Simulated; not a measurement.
# Calculated records

### A hypothetical structure for TiRuS2

The structure is trigonal, space group R-3m (No. 166). The conventional cell has a = 3.246 Å, b = 3.246 Å, c = 23.071 Å, α = 90.00°, β = 90.00°, γ = 120.00°. Ru has 6 S at 2.39 Å nearest. Nearest to Ti lie 2 S at 2.36 Å. S has 1 Ti at 2.36 Å and 3 Ru at 2.39 Å nearest. Farther neighbours and most contacts between anions are not listed.

```xyz
4
Lattice="1.6229 0.9370 7.6902 -1.6229 0.9370 7.6902 0.0000 -1.8740 7.6902" Properties=species:S:1:pos:R:3 pbc="T T T"
Ru    0.0000    0.0000   11.5353
Ti    0.0000    0.0000    0.0000
S     0.0000    0.0000    2.3608
S     0.0000    0.0000   20.7098
```

```
method               : DFT, PBE, plane-wave PAW, files of the set soft_1, scalar-relativistic, no spin, cell and ions relaxed at zero pressure; PAW set soft_1
program              : unnamed code
settings             : cutoff 420 eV, 9×9×9 k-mesh, Fermi-Dirac occupations, smearing width 0.05 eV, PAW set soft 1
cost                 : 1 run, 20 s in all on 4 threads of Arm Neoverse V1, shared host (the runs of this entry)
notes                : The runs have no spin, and magnetism wasn’t tested.
space group, relaxed : R-3m
conventional cell    : a = 3.246, b = 3.246, c = 23.071 Å; α = 90.0°, β = 90.0°, γ = 120.0°
volume per atom      : 17.54 Å³ (guess 18.11)
```

TiRuS2 relaxes to R-3m with a = 3.246, b = 3.246 and c = 23.071 Å. The guessed volume was 3 % too large.

[Logs are printed without paths, hosts, clocks, repeated set-up lines and the standing remarks that a program may print on its own settings, such as how far it seeks lower states.]

[Hosts, paths, dates, database ids (printed as entryN), source tags and the programs' standing remarks are cut or masked in the printed files.]
